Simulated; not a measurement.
# MoTe2/MoTe2/MoTe2 (multilayer of trigonal-prismatic sheets): band gap by G0W0 on PBEsol, part 3 of 3

Aim: the quasiparticle gap of MoTe2/MoTe2/MoTe2 (multilayer of trigonal-prismatic sheets), starting from PBEsol.

PBEsol, then G0W0 on it, plane waves, PAW. Known limits of the many-body steps: finite bands, screening cutoff and k mesh; no spin-orbit coupling in G0W0; screening cutoff under 40 eV in some runs.

So far. Step 3 (Bands along the symmetry lines): Over mesh and path the gap is 0.530 eV, from k = (0.033, 0.033, 0.000) to k = (0.200, 0.200, 0.000). The least direct gap found is 1.092 eV, at k = (0.333, 0.333, 0.000). The program's warnings for this run: xc potential rough in thin density. Step 4 (The quasiparticle correction): Over 11 of 12 irreducible mesh points the G0W0 gap is 0.944 eV, from k = Γ to k = (0.222, 0.222, 0.000). The PBEsol gap of this run on the mesh is 0.641 eV.

## 5. Spin-orbit coupling in PBEsol

This run has two-component orbitals with spin-orbit coupling.

This step: DFT, PBEsol with spin-orbit coupling, plane waves, PAW.

input.yaml

```yaml
crystal:
  lattice:
    - [3.4374752561, 0.0, 0.0]
    - [-1.7187376281, 2.9769408967, 0.0]
    - [0.0, 0.0, 57.1]
  atoms:
    - { symbol: Mo, position: [0.3333333333, 0.6666666667, 0.3832689215] }
    - { symbol: Te, position: [0.6666666667, 0.3333333333, 0.4151172609] }
    - { symbol: Te, position: [0.6666666667, 0.3333333333, 0.3514869181] }
    - { symbol: Mo, position: [0.6666666667, 0.3333333333, 0.5] }
    - { symbol: Te, position: [0.3333333333, 0.6666666667, 0.5317733712] }
    - { symbol: Te, position: [0.3333333333, 0.6666666667, 0.4682266288] }
    - { symbol: Mo, position: [0.3333333333, 0.6666666667, 0.6167310785] }
    - { symbol: Te, position: [0.6666666667, 0.3333333333, 0.6485130819] }
    - { symbol: Te, position: [0.6666666667, 0.3333333333, 0.5848827391] }
  periodic: [true, true, false]
kpoints:
  mp_grid: { grid: [6, 6, 1] }
  band_path:
    path:
      - [0.0, 0.0, 0.0]
      - [0.5, 0.0, 0.0]
      - [0.3333333333, 0.3333333333, 0.0]
      - [0.0333333333, 0.0333333333, 0.0]
      - [0.2, 0.2, 0.0]
    npoints: 1
hamiltonian:
  xc: pbesol
scf:
  occupations: { method: fermi_dirac, width: 0.02 }
  n_extra_bands: 14
magnetization:
  noncollinear: true
  spin_orbit: true
output:
  eigenvalues: true
  forces: true
  stress: true
```

The run is started by

```sh
dft run input.yaml --threads 3 --pin off --max-ram 92160MiB --backend cuda --events-out ev --progress --plain --runs-dir out --devices 1 --max-vram 13GiB
```

Numbers of over 12 decimals in the logs are rounded to 6 here.

The program printed:

```text
[...]
GPUs: using 1 of 1 available (devices: 1).
[...]
non-collinear run that drives no moment, with spin-orbit: no starting moment large enough to seed its density (crystal.atoms[].spin), no starting occupations that ask for one, no magnetisation constraint and no magnetic field, so the semilocal B_xc is pinned to zero
[...]
GPU FFT provider: cuFFT
GPU libraries: cuBLAS 13.8.2, cuFFT 12.4.0, cuSOLVER 12.3.4
Crystal: 9 atoms, lattice volume = 584.313 Å³
Basis set: ecut = 420 eV, 11351 PW (Γ), exchange–correlation on 48×48×768 points (8 copies of the dense FFT grid, shifted against one another)
Bands: 152, of which v1, the nominal top of the filled ones, is band 138 counted from 1 (137 counted from 0)
Symmetry: 12 space group operations + 12 with time reversal
[...]
k-points: 7 of 36 (time reversal used)
Projection manifold: j_resolved (fully-relativistic pseudo-atomic orbitals)
[...]
GPU buffer pool allocated for 221184 grid points (all kernels)
[...]
SCF iter   1: F=—  HF=-56125.304554 eV  |F-HF|=—  |Δ(HF+E_count)|=         —  Δρ=3.01e-2  dr2=6.95e0  dr2_m=0.00e0 (ungated)  ethr=3.10e-3  |M|=0.00e0 ∫|m|=0.00e0 μB  |m|>n=0.0e0 m-floor=0.0e0 τ_xc=0.0e0  β_m=0.30  ⟨swp⟩=12.1  Hψ=7286  notcnv=0
[...]
spin=Noncollinear: Resta preconditioning applied to the charge; magnetization (m_x, m_y, m_z) channels mix plain (no charge-response kernel on spin).
[...]
site 6: m = (+0.0000, +0.0000, +0.0000) μB, |m| = 0.0000 μB  (R = 1.11 Å)
  site 7: m = (+0.0000, +0.0000, +0.0000) μB, |m| = 0.0000 μB  (R = 1.11 Å)
  site 8: m = (+0.0000, +0.0000, +0.0000) μB, |m| = 0.0000 μB  (R = 1.11 Å)
Free energy (F): -56123.186958 eV
[...]
Internal energy: -56123.186958 eV  (E = F + TS)
E sigma→0 (E₀):  -56123.186958 eV
Fermi energy:    -4.232501 eV
[...]
--- Forces (eV/Å), atoms counted from 1 ---
  atom   1  Mo     0.00000000    -0.00000000    -0.09021396
  atom   2  Te    -0.00000000     0.00000000    -0.03391218
  atom   3  Te     0.00000000     0.00000000    -0.13131094
  atom   4  Mo     0.00000000     0.00000000     0.00000000
  atom   5  Te     0.00000000    -0.00000000     0.00162995
  atom   6  Te     0.00000000    -0.00000000    -0.00162995
  atom   7  Mo     0.00000000    -0.00000000     0.09021396
  atom   8  Te    -0.00000000     0.00000000     0.13131094
  atom   9  Te    -0.00000000     0.00000000     0.03391218
  max |Σ_I F_I| component: 2.78e-17 eV/Å
--- 2D stress c σ (N/m, compression-positive) ---
        7.403033       0.000000       0.000000
       -0.000000       7.403033       0.000000
        0.000000       0.000000       0.000000
  P = ½ c Tr σ = 7.4030 N/m
--- Band table (eV; the first three rows and the last of 7) ---
  k-point 0: bands = [... 134 lower, -4.5866, -4.5866, -4.5505, -4.5505, -1.9608 (-1.9608°), -1.9608 (-1.9608°), -1.8910 (-1.8910°), -1.8910 (-1.8910°), ... 10 higher]
  k-point 1: bands = [... 134 lower, -5.0794, -5.0794, -4.9390, -4.9390, -2.7972, -2.7972, -2.7235, -2.7235, ... 10 higher]
  k-point 2: bands = [... 134 lower, -5.3260, -5.3260, -5.2502, -5.2502, -3.4935, -3.4935, -3.3054, -3.3054, ... 10 higher]
  k-point 6: bands = [... 134 lower, -5.0261, -4.8283, -4.7486, -4.7074, -3.6903, -3.6786, -3.5586, -3.5582, ... 10 higher]
  ° read free of the cell's end (the report's vacuum.weakly_bound_levels)
[key lines of the parts left out:]
SCF converged after 13 iterations
Magnetization: |M| = 0.0000 μB,  M = (+0.0000, +0.0000, +0.0000) μB
```

Elapsed: 13 s, on 1 × NVIDIA H100 80GB HBM3 (shared by 6 runs) with 3 threads of AMD EPYC 7R13 (Zen 3), shared host; peak memory 1.4 GiB.

This step gave:

| Item | Value |
| --- | --- |
| gap | 0.5466 eV |
| valence top at | Γ |
| conduction bottom at | k = (0.200, 0.200, 0.000) |
| least direct gap | 1.017 eV |
| cell height | 57.10 Å |
| thickness between outer atoms | 16.96 Å |
| ionisation potential (top face) | 4.550 eV |
| electron affinity (top face) | 4.004 eV |

Over mesh and listed points the gap is 0.547 eV, from k = Γ to k = (0.200, 0.200, 0.000). The least direct gap found is 1.017 eV, at k = (0.333, 0.333, 0.000). PBEsol+SOC against PBEsol: 0.547 − 0.530 = +0.017 eV. Mesh, set of files and cutoff are the same, but the valence top lies at another k point, so this need not be the shift of one pair of states. The spin-orbit run sees mesh and listed points alone, so its gap is an upper bound: the coupling can move an edge off these points, the more so as this crystal has no centre of inversion, and the change over the zone, its sign included where it is small, is not known.

## 6. Side by side

Each gap is the least one over the points named; times are wall times on shared hosts, not benchmarks. A G0W0 time includes the run's own self-consistent start. Runs with listed points see these and the mesh alone, so an edge that moves elsewhere is missed. Rows marked * are further runs, not shown as steps, whose inputs differ from the G0W0 step on the same start in the columns given; solver thresholds can differ too.

| level | mesh | files, cutoff | bands summed, screening | points | gap (eV) | valence top | conduction bottom | least direct gap (eV) | time |
| --- | --- | --- | --- | --- | --- | --- | --- | --- | --- |
| PBEsol | 6×6×1 | soft_2 PAW, 420 eV | - | mesh and path | 0.530 | (0.033, 0.033, 0.000) | (0.200, 0.200, 0.000) | 1.092 | 8.1 s |
| PBEsol+SOC | 6×6×1 | soft_2 PAW, 420 eV | - | mesh and listed points | 0.547 | Γ | (0.200, 0.200, 0.000) | 1.017 | 13 s |
| G0W0@PBEsol* | 9×9×1 | soft_2 PAW, 420 eV | 379, 38 eV | 11 of 12 irreducible mesh points | 0.877 | Γ | (0.222, 0.222, 0.000) | 1.269 | 1.7 min |
| G0W0@PBEsol | 9×9×1 | soft_2 PAW, 420 eV | 846, 70 eV | 11 of 12 irreducible mesh points | 0.944 | Γ | (0.222, 0.222, 0.000) | 1.317 | 4.6 min |

## 7. What came out

```
PBEsol gap over mesh and path                         : 0.530 eV, from k = (0.033, 0.033, 0.000) to k = (0.200, 0.200, 0.000)
G0W0@PBEsol gap over 11 of 12 irreducible mesh points : 0.944 eV, from k = Γ to k = (0.222, 0.222, 0.000)
PBEsol+SOC gap over mesh and listed points            : 0.547 eV
GW settings                                           : 9×9×1 mesh, 777 empty bands, screening to 70 eV
known limits                                          : finite bands, screening cutoff and k mesh; no spin-orbit coupling in G0W0; screening cutoff under 40 eV in some runs
```

Over 11 of 12 irreducible mesh points the G0W0 gap is 0.944 eV, from k = Γ to k = (0.222, 0.222, 0.000). The PBEsol gap of this run on the mesh is 0.641 eV. The two states that bound the G0W0 gap lie that far apart at the start, so the correction of the gap is 0.944 − 0.641 = +0.303 eV. The valence state moves by −4.354 − (−4.579) = +0.225 eV and the conduction state by −3.410 − (−3.938) = +0.528 eV, on the run's own scale; with 379 bands the edge states move by +0.609 and +0.844 eV, so the split between the edges depends on the bands and cutoff. Over mesh and path, PBEsol puts the valence top at k = (0.033, 0.033, 0.000) and conduction bottom at k = (0.200, 0.200, 0.000), where no G0W0 correction was computed. The G0W0 gap over the whole zone is therefore not known from this run; at its settings it can only be equal to or under the 0.944 eV found, and no correction is carried over from another point. For the start itself the gap is 0.530 eV over mesh and path and 0.641 eV on the mesh of the G0W0 run, in runs that differ in mesh (6×6×1 and 9×9×1). From 379 bands and 38 eV to 846 bands and 70 eV the gap moves by 0.944 − 0.877 = +0.067 eV; bands and screening cutoff rise together, so their parts are not told apart. Two runs can't test a law of convergence, so the limit is not known. PBEsol+SOC against PBEsol: 0.547 − 0.530 = +0.017 eV. Mesh, set of files and cutoff are the same, but the valence top lies at another k point, so this need not be the shift of one pair of states. The spin-orbit run sees mesh and listed points alone, so its gap is an upper bound: the coupling can move an edge off these points, the more so as this crystal has no centre of inversion, and the change over the zone, its sign included where it is small, is not known. What spin-orbit coupling does to the G0W0 levels was not computed, so no sum with the G0W0 gap is formed. For the G0W0 step: the program's warnings for this run: eigensolver not converged. The G0W0 runs are scalar-relativistic. No pair of G0W0 runs that differ in the mesh alone is shown (9×9×1 is a supercell whose nearest images lie 31 Å apart), so the error from the mesh is not known here. G0W0 is shown with one set of atomic data (soft_2 PAW), so the error from the files is not known here. A screening cutoff under 40 eV is crude: G0W0@PBEsol with 379 bands at 38 eV.

[Paths, hosts, dates, memory and timing lines, banners, echoed tables and standing remarks are left out of the program output.]

[Logs are printed without paths, hosts, clocks, repeated set-up lines and the standing remarks that a program may print on its own settings, such as how far it seeks lower states.]

[Runs of the session that timed out or met a known fault of the program may be left out.]

[Cells called generated may have been cut or substituted from an entry of the Crystallography Open Database or the Materials Project.]

[Hosts, paths, dates, database ids (printed as entryN), source tags and the programs' standing remarks are cut or masked in the printed files.]
